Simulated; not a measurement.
# Electron–phonon scattering in MgTl in the Bh ordering

The plan: relax MgTl in the Bh ordering, check its phonons, and, if the lattice is stable, compute its Eliashberg function and ρ(T).

Method: DFT PBE, scalar-relativistic, plane waves, PAW, in the first sound run; inputs show where later runs differ.

This is a report of a sequence of runs, with most program output left out.

The structure was built from a prototype and need not be the compound's stable phase.

## Step 1: Starting point

Symmetry: P-6m2, No. 187, hexagonal system. Conventional cell: a = 3.324 Å, b = 3.324 Å, c = 5.428 Å, α = 90.00°, β = 90.00°, γ = 120.00°. Mg has 6 Mg at 3.32 Å and 6 Tl at 3.32 Å nearest. Nearest to Tl lie 6 Tl at 3.32 Å and 6 Mg at 3.32 Å. Farther neighbours are not listed.

## Step 2: Relaxation

Lattice constant and positions set the bands and the force constants, so the cell is relaxed first.

The input, input.yaml:

```yaml
crystal:
  lattice:
    - [3.32399, 0.0, 0.0]
    - [-1.662, 2.87866, 0.0]
    - [0.0, 0.0, 5.42808]
  atoms:
    - { symbol: Mg, position: [0.33333333, 0.66666667, 0.25] }
    - { symbol: Tl, position: [0.66666667, 0.33333333, 0.75] }
kpoints:
  mp_grid: { grid: [12, 12, 6] }
hamiltonian:
  xc: pbe
scf:
  occupations: { method: gaussian, width: 0.1 }
output:
  forces: true
  stress: true
  eigenvalues: true
relax:
  adjacent_minimum: "off"
  f_tol: 0.005
  max_steps: 80
  cell: { stress_tol: 0.05 }
```

On the command line:

```bash
$ dft run input.yaml --threads 4 --pin off --max-ram 8192MiB --backend cpu --events-out ev --progress --plain --runs-dir out
```

The job ended after 7.3 s (4 threads of Intel Xeon Platinum 8375C at 2.90GHz (Ice Lake), shared host; peak memory 0.48 GiB; 27 s of CPU time).

The steps of the relaxation:

```
step  energy less that of the first step (eV)  largest force component (eV/Å)  pressure (GPa)  volume (Å³)
   1                                   0.0000                          0.0000            0.55        51.94
   2                                  -0.0158                          0.0000           -0.09        52.59
   3                                  -0.0505                          0.0000            0.19        51.66
   4                                  -0.0435                          0.0000            0.62        51.10
   5                                  -0.0540                          0.0000            0.07        51.84
   6                                  -0.0547                          0.0000            0.00        51.94
  7*                                  -0.0548                          0.0000           -0.01        51.94
```

Relaxation steps marked * repeat the geometry before them on a plane-wave basis chosen anew for their cell, so energy and pressure can jump there. Relaxation step 4 was tried and not accepted.

Forces are held to the 12 operations that the run works with; a distortion that breaks them can't arise in this run.

| conventional cell, symmetrised | before | after | change |
| --- | --- | --- | --- |
| a (Å) | 3.324 | 3.468 | +4.3 % |
| b (Å) | 3.324 | 3.468 | +4.3 % |
| c (Å) | 5.428 | 4.985 | -8.2 % |
| volume (Å³/atom) | 25.97 | 25.97 | -0.0 % |

The relaxed structure:

```xyz
2
Lattice="3.4683 0.0000 0.0000 -1.7342 3.0037 0.0000 0.0000 0.0000 4.9854" Properties=species:S:1:pos:R:3 pbc="T T T"
Mg    0.0000    2.0024    1.2463
Tl    1.7342    1.0012    3.7390
```

Numbers from this step:

```yaml
pressure: -0.01126 GPa
volume_per_atom: 25.97 Å³
metallic_on_mesh: yes
gap_on_the_k_mesh: 0 eV
```

The largest force is now zero by symmetry and the largest stress component 0.014 GPa.

## Step 3: Tight relaxation

No force is left; the cell is relaxed once more with another smearing and tight thresholds.

input.yaml, the sections that differ from step 2:

```yaml
crystal:
  lattice:
    - [3.4683292392, 3.0121e-06, 0.0]
    - [-1.7341672282, 3.0036597238, 0.0]
    - [0.0, 0.0, 4.9853975643]
  atoms:
    - { symbol: Mg, position: [0.3333333333, 0.6666666667, 0.25] }
    - { symbol: Tl, position: [0.6666666667, 0.3333333333, 0.75] }
scf:
  occupations: { method: methfessel_paxton, width: 0.2 }
relax:
  adjacent_minimum: "off"
  f_tol: 0.001
  max_steps: 60
  cell: { stress_tol: 0.01 }
# kpoints, hamiltonian, output: as in step 2
```

It took 4.3 s on 4 threads; peak memory 0.48 GiB; 15 s of CPU time.

The steps of the relaxation:

```csv
step,energy less that of the first step (eV),largest force component (eV/Å),pressure (GPa),volume (Å³)
1,0.0000,0.0000,-0.01,51.94
2,0.0000,0.0000,0.00,51.93
3,0.0000,0.0000,0.00,51.93
4,0.0000,0.0000,0.00,51.93
```

The log counts 1 steps on a newly chosen plane-wave basis, not all of them marked here; energy and pressure can jump at such steps.

```
conventional cell, symmetrised  before  after  change
                         a (Å)   3.468  3.466  -0.1 %
                         b (Å)   3.468  3.466  -0.1 %
                         c (Å)   4.985  4.992  +0.1 %
              volume (Å³/atom)   25.97  25.96  -0.0 %
```

Final coordinates:

```cif
data_structure
_symmetry_space_group_name_H-M 'P 1'
_symmetry_Int_Tables_number 1
_cell_length_a 3.4657
_cell_length_b 3.4657
_cell_length_c 4.9920
_cell_angle_alpha 90.000
_cell_angle_beta 90.000
_cell_angle_gamma 120.000
_cell_volume 51.93
loop_
_atom_site_label
_atom_site_type_symbol
_atom_site_fract_x
_atom_site_fract_y
_atom_site_fract_z
_atom_site_occupancy
Mg1 Mg 0.33333 0.66667 0.25000 1
Tl2 Tl 0.66667 0.33333 0.75000 1
```

This step gave:

| Property | Result |
| --- | --- |
| pressure | -0.001369 GPa |
| volume per atom | 25.96 Å³ |

The largest force is now zero by symmetry and the largest stress component 0.0019 GPa, small enough for phonons.

## Step 4: Phonons by linear response: q 2×2×1, k 6×6×3

Before any scattering is computed, the phonons show whether the structure is a minimum.

The input, input.yaml:

```yaml
crystal:
  lattice:
    - [3.4657024767, 3.0098e-06, 0.0]
    - [-1.7328538449, 3.0013848818, 0.0]
    - [0.0, 0.0, 4.9919873894]
  atoms:
    - { symbol: Mg, position: [0.3333333333, 0.6666666667, 0.25] }
    - { symbol: Tl, position: [0.6666666667, 0.3333333333, 0.75] }
kpoints:
  mp_grid: { grid: [6, 6, 3] }
hamiltonian:
  xc: pbe
scf:
  occupations: { method: methfessel_paxton, width: 0.2 }
output:
  eigenvalues: true
phonons:
  method: dfpt
  qmesh: [2, 2, 1]
  temperatures: { t_max: 1000, t_step: 50 }
  qpath:
    path:
      - [[0.0, 0.0, 0.0], [0.5, 0.0, 0.0], [0.33333333, 0.33333333, 0.0], [0.0, 0.0, 0.0], [0.0, 0.0, 0.5], [0.5, 0.0, 0.5], [0.33333333, 0.33333333, 0.5], [0.0, 0.0, 0.5]]
      - [[0.5, 0.0, 0.5], [0.5, 0.0, 0.0]]
      - [[0.33333333, 0.33333333, 0.5], [0.33333333, 0.33333333, 0.0]]
    npoints: 10
```

It took 6.1 s on 4 threads; peak memory 0.52 GiB; 21 s of CPU time.

Numbers from this step:

```
zero point energy                                                              : 0.03580 eV/cell
share of imaginary modes in the plain interpolation between solved wavevectors : 0
highest frequency, solved or plainly interpolated                              : 191.9 cm⁻¹
Debye temperature (second moment)                                              : 201 K
```

Solved on the 2×2×1 mesh alone; all other wavevectors are interpolated, and an axis with one point has no dispersion of its own. The phonon branches at the labelled points (cm⁻¹):

```
    point  branch 1  branch 2  branch 3  branch 4  branch 5  branch 6
        Γ         0         0         0        79        79       192
  halfway        28        33        57       100       124       181
        M        39        52        79       117       157       167
  halfway        51        55        76       127       154       165
        K        59        66        68       143       144       163
  halfway        37        38        60       107       130       178
        Γ         0         0         0        79        79       192
  halfway        18        18        43        77        77       187
        A        26        26        62        75        75       181
  halfway        38        59        61        96       123       174
        L        47        59        79       114       157       165
  halfway        55        59        76       125       154       164
        H        59        68        68       143       143       163
  halfway        44        60        62       104       130       172
        A        26        26        62        75        75       181
jump to L        47        59        79       114       157       165
  halfway        43        56        79       115       157       166
        M        39        52        79       117       157       167
jump to H        59        68        68       143       143       163
  halfway        59        67        68       143       144       163
        K        59        66        68       143       144       163
```

Lowest modes at the softest wavevector of the mesh. The modes at q = (0.000, 0.500, 0.000) (shares of kinetic energy by element, %):

```csv
mode,frequency (cm⁻¹),Mg %,Tl %
1,38.8,6,94
2,52.5,3,97
3,79.0,0,100
4,116.7,94,6
5,157.3,100,0
6,167.4,97,3
```

Displacements in mode 1 (38.8 cm⁻¹), the largest set to 1, in the home cell:
```
Mg1 0.73 0.00 0.00
Tl2 1.00 0.00 0.00
```

Displacements in mode 6 (167.4 cm⁻¹), the largest set to 1, in the home cell:
```
Mg1  0.00  0.00 -1.00
Tl2  0.00  0.00  0.06
```

Among the solved wavevectors the lowest mode, translations apart, is 38.8 cm⁻¹, so these are real on this k mesh.

## Step 5: Coupling and resistivity: q 2×2×1, k 6×6×3, scattering 8×8×8

The cheapest meshes give a first estimate and the cost of a run.

Changes to input.yaml since step 4:

```diff
@@ -26 +26,5 @@
     npoints: 10
+  electrical_resistivity:
+    mesh: [8, 8, 8]
+    temperatures: [20.0, 50.0, 77.0, 100.0, 150.0, 200.0, 300.0, 400.0, 600.0, 800.0]
+  electron_occupations: "off"
```

Run time: 18 s. Hardware: 4 threads; peak memory 0.81 GiB.

This step gave:

- resistivity at 300 K: 9.31 μΩ cm, mean of the axes
- coupling constant λ: 0.6201
- density of states at the Fermi level: 0.4184 states/eV a spin and cell
- log mean phonon energy ħω_log: 7.546 meV
- transport coupling constant λ_tr: 0.5277, 0.5277, 0.4728 (xx, yy, zz)
- Drude plasma energy: 8.074, 8.074, 7.997 eV (xx, yy, zz)
- resistivity times mean free path: 9.68, 9.68, 10.21 × 10⁻¹⁶ Ω m² (xx, yy, zz)
- second-moment phonon energy ħω₂: 10.83 meV, from the broadened α²F curve
- coupling λ by branch: 0.193, 0.147, 0.103, 0.0404, 0.0959, 0.0413 (branches by rank of frequency)

Some points of the scattering mesh along the symmetry lines, up to three branches each (those of largest λ), at most 39 rows; the frequencies are those of the scattering step, which can differ from the solved and plainly interpolated ones; single rows converge slowly. Mode couplings:

| q1 | q2 | q3 | branch | ħω (meV) | λ_q | half width (meV) |
| --- | --- | --- | --- | --- | --- | --- |
| 0.375 | 0 | 0 | 1 | 4.46 | 0.237 | 0.00619 |
| 0.375 | 0 | 0 | 2 | 5.82 | 0.145 | 0.00646 |
| 0.375 | 0 | 0 | 5 | 18.39 | 0.161 | 0.0717 |
| 0.25 | 0.25 | 0 | 1 | 6.6 | 0.116 | 0.00663 |
| 0.25 | 0.25 | 0 | 3 | 8.84 | 0.107 | 0.011 |
| 0.25 | 0.25 | 0 | 5 | 18.34 | 0.143 | 0.0633 |
| 0 | 0 | 0.375 | 1 | 2.93 | 0.378 | 0.00428 |
| 0 | 0 | 0.375 | 2 | 2.93 | 0.378 | 0.00428 |
| 0 | 0 | 0.375 | 6 | 22.7 | 0.13 | 0.0879 |
| 0.25 | 0 | 0.5 | 1 | 4.72 | 0.241 | 0.00705 |
| 0.25 | 0 | 0.5 | 2 | 7.29 | 0.141 | 0.00985 |
| 0.25 | 0 | 0.5 | 3 | 7.55 | 0.127 | 0.00952 |
| 0.375 | 0.25 | 0.5 | 1 | 7.29 | 0.1 | 0.00698 |
| 0.375 | 0.25 | 0.5 | 2 | 7.74 | 0.142 | 0.0112 |
| 0.375 | 0.25 | 0.5 | 3 | 9.04 | 0.0809 | 0.00869 |
| 0.125 | 0.125 | 0.5 | 1 | 4.59 | 0.213 | 0.00591 |
| 0.125 | 0.125 | 0.5 | 2 | 6.55 | 0.114 | 0.00645 |
| 0.125 | 0.125 | 0.5 | 3 | 7.59 | 0.126 | 0.0095 |
| 0.5 | 0 | 0.375 | 1 | 5.7 | 0.0959 | 0.0041 |
| 0.5 | 0 | 0.375 | 2 | 7.21 | 0.111 | 0.00762 |
| 0.5 | 0 | 0.375 | 3 | 9.8 | 0.109 | 0.0137 |
| 0.5 | 0 | 0 | 1 | 4.82 | 0.18 | 0.00549 |
| 0.5 | 0 | 0 | 2 | 6.51 | 0.131 | 0.0073 |
| 0.5 | 0 | 0 | 5 | 19.5 | 0.202 | 0.101 |

By its own test the run is not converged in the mesh. λ = 0.620 and 9.31 μΩ cm at 300 K. The run's own test puts 314 % between its two finest meshes on the component of the resistivity at 300 K that moves most, so it is not converged.

## Step 6: Resistivity: q 3×3×2, k 9×9×4, scattering 12×12×8

The next rung changes the q mesh, which sets the reach of the force constants and couplings; the k mesh of the density and its response; the scattering mesh, which samples the Fermi surface; the phonon self-energy between the q points, now taken in.

Changes to input.yaml since step 5:

```diff
@@ -9,3 +9,3 @@
 kpoints:
-  mp_grid: { grid: [6, 6, 3] }
+  mp_grid: { grid: [9, 9, 4] }
 hamiltonian:
@@ -18,3 +18,3 @@
   method: dfpt
-  qmesh: [2, 2, 1]
+  qmesh: [3, 3, 2]
   temperatures: { t_max: 1000, t_step: 50 }
@@ -27,4 +27,3 @@
   electrical_resistivity:
-    mesh: [8, 8, 8]
+    mesh: [12, 12, 8]
     temperatures: [20.0, 50.0, 77.0, 100.0, 150.0, 200.0, 300.0, 400.0, 600.0, 800.0]
-  electron_occupations: "off"
```

It took 3.3 min on 4 threads; peak memory 3.8 GiB.

Numbers from this step:

```yaml
zero_point_energy: 0.03476 eV/cell
highest_frequency_solved_or_plainly_interpolated: 189.8 cm⁻¹
debye_temperature_second_moment: 197 K
resistivity_at_300_k: 10.46 μΩ cm, mean of the axes
coupling_constant_lambda: 0.654
density_of_states_at_the_fermi_level: 0.4049 states/eV a spin and cell
log_mean_phonon_energy_omega_log: 6.974 meV
transport_coupling_constant_lambda_tr: 0.5589, 0.5589, 0.5353 (xx, yy, zz)
drude_plasma_energy: 7.843, 7.843, 7.942 eV (xx, yy, zz)
resistivity_times_mean_free_path: 10.15, 10.15, 10.33 × 10⁻¹⁶ Ω m² (xx, yy, zz)
second_moment_phonon_energy_omega: 10.51 meV, from the broadened α²F curve
coupling_lambda_by_branch: 0.2, 0.166, 0.0961, 0.0438, 0.102, 0.0463 (branches by rank of frequency)
```

Some states were left unconverged by the eigensolver. By its own test the run is not converged in the mesh. λ = 0.654 and 10.5 μΩ cm at 300 K, against 0.620 and 9.31 in the run with q 2×2×1, k 6×6×3, scattering 8×8×8 (+5.5 % and +12.4 %). The run's own test puts 103 % between its two finest meshes on the component of the resistivity at 300 K that moves most, more than that change. By the run's own test λ moves by 22 % between its two finest scattering meshes.

## Step 7: Electron–phonon run: other temperatures

The coarse run is repeated with another list of temperatures.

input.yaml, the sections that differ from step 6:

```yaml
kpoints:
  mp_grid: { grid: [6, 6, 3] }
phonons:
  method: dfpt
  qmesh: [2, 2, 1]
  temperatures: { t_max: 1000, t_step: 50 }
  qpath:
    path:
      - [[0.0, 0.0, 0.0], [0.5, 0.0, 0.0], [0.33333333, 0.33333333, 0.0], [0.0, 0.0, 0.0], [0.0, 0.0, 0.5], [0.5, 0.0, 0.5], [0.33333333, 0.33333333, 0.5], [0.0, 0.0, 0.5]]
      - [[0.5, 0.0, 0.5], [0.5, 0.0, 0.0]]
      - [[0.33333333, 0.33333333, 0.5], [0.33333333, 0.33333333, 0.0]]
    npoints: 10
  electrical_resistivity:
    mesh: [8, 8, 8]
    temperatures: [273.15, 293.15, 298.15, 300.0, 350.0]
  electron_occupations: "off"
# crystal, hamiltonian, scf, output: as in step 6
```

Run time: 15 s. Hardware: 4 threads; peak memory 0.78 GiB; 52 s of CPU time.

This step gave:

```yaml
zero_point_energy: 0.03580 eV/cell
highest_frequency_solved_or_plainly_interpolated: 191.9 cm⁻¹
debye_temperature_second_moment: 201 K
resistivity_at_300_k: 9.31 μΩ cm, mean of the axes
coupling_constant_lambda: 0.6201
density_of_states_at_the_fermi_level: 0.4184 states/eV a spin and cell
log_mean_phonon_energy_omega_log: 7.545 meV
transport_coupling_constant_lambda_tr: 0.5277, 0.5277, 0.4728 (xx, yy, zz)
drude_plasma_energy: 8.074, 8.074, 7.997 eV (xx, yy, zz)
resistivity_times_mean_free_path: 9.68, 9.68, 10.21 × 10⁻¹⁶ Ω m² (xx, yy, zz)
second_moment_phonon_energy_omega: 10.83 meV, from the broadened α²F curve
coupling_lambda_by_branch: 0.193, 0.147, 0.103, 0.0404, 0.0959, 0.0413 (branches by rank of frequency)
```

The Eliashberg function α²F has structure finer than the step of the table below, so its rows give means over 0.5 meV, whole bins alone (the curve runs from 0.093 to 23.7 meV). Peaks (meV: height): α²F 7.16: 0.473, 9.01: 0.325, 18.49: 0.606, 20.72: 0.274; α²F tr 7.16: 0.391, 9.01: 0.279, 18.49: 0.393, 20.72: 0.241.

Eliashberg function α²F against phonon energy; means over each step:

| phonon energy (meV) | α²F | α²F tr |
| --- | --- | --- |
| 0.5 | 6.8e-5 | 4.8e-5 |
| 1.0 | 9.8e-4 | 4.6e-4 |
| 1.5 | 0.00501 | 0.00242 |
| 2.0 | 0.0155 | 0.00790 |
| 2.5 | 0.0313 | 0.0183 |
| 3.0 | 0.0541 | 0.0371 |
| 3.5 | 0.0886 | 0.0707 |
| 4.0 | 0.116 | 0.0999 |
| 4.5 | 0.146 | 0.131 |
| 5.0 | 0.189 | 0.174 |
| 5.5 | 0.221 | 0.207 |
| 6.0 | 0.231 | 0.217 |
| 6.5 | 0.264 | 0.242 |
| 7.0 | 0.376 | 0.316 |
| 7.5 | 0.273 | 0.207 |
| 8.0 | 0.0773 | 0.0656 |
| 8.5 | 0.110 | 0.108 |
| 9.0 | 0.232 | 0.209 |
| 9.5 | 0.166 | 0.160 |
| 10.0 | 0.0166 | 0.0168 |
| 10.5 | 0.0156 | 0.0137 |
| 11.0 | 0.0229 | 0.0193 |
| 11.5 | 0.0323 | 0.0263 |
| 12.0 | 0.0367 | 0.0297 |
| 12.5 | 0.0443 | 0.0354 |
| 13.0 | 0.0545 | 0.0431 |
| 13.5 | 0.0684 | 0.0541 |
| 14.0 | 0.0963 | 0.0783 |
| 14.5 | 0.120 | 0.0954 |
| 15.0 | 0.117 | 0.0864 |
| 15.5 | 0.118 | 0.0835 |
| 16.0 | 0.126 | 0.0861 |
| 16.5 | 0.135 | 0.0885 |
| 17.0 | 0.107 | 0.0681 |
| 17.5 | 0.142 | 0.0917 |
| 18.0 | 0.178 | 0.115 |
| 18.5 | 0.421 | 0.272 |
| 19.0 | 0.315 | 0.204 |
| 19.5 | 0.0551 | 0.0372 |
| 20.0 | 0.0114 | 0.00942 |
| 20.5 | 0.199 | 0.173 |
| 21.0 | 0.204 | 0.172 |
| 21.5 | 0.154 | 0.121 |
| 22.0 | 0.138 | 0.108 |
| 22.5 | 0.116 | 0.0871 |
| 23.0 | 0.0501 | 0.0394 |

By its own test the run is not converged in the mesh. λ = 0.620 and 9.31 μΩ cm at 300 K, against 0.620 and 9.31 in the run with q 2×2×1, k 6×6×3, scattering 8×8×8 (+0.0 % and +0.0 %).

(Part 1 of 2 ends here.)

[Logs are printed without paths, hosts, clocks, repeated set-up lines and the standing remarks that a program may print on its own settings, such as how far it seeks lower states.]

[Hosts, paths, dates, database ids (printed as entryN), source tags and the programs' standing remarks are cut or masked in the printed files.]
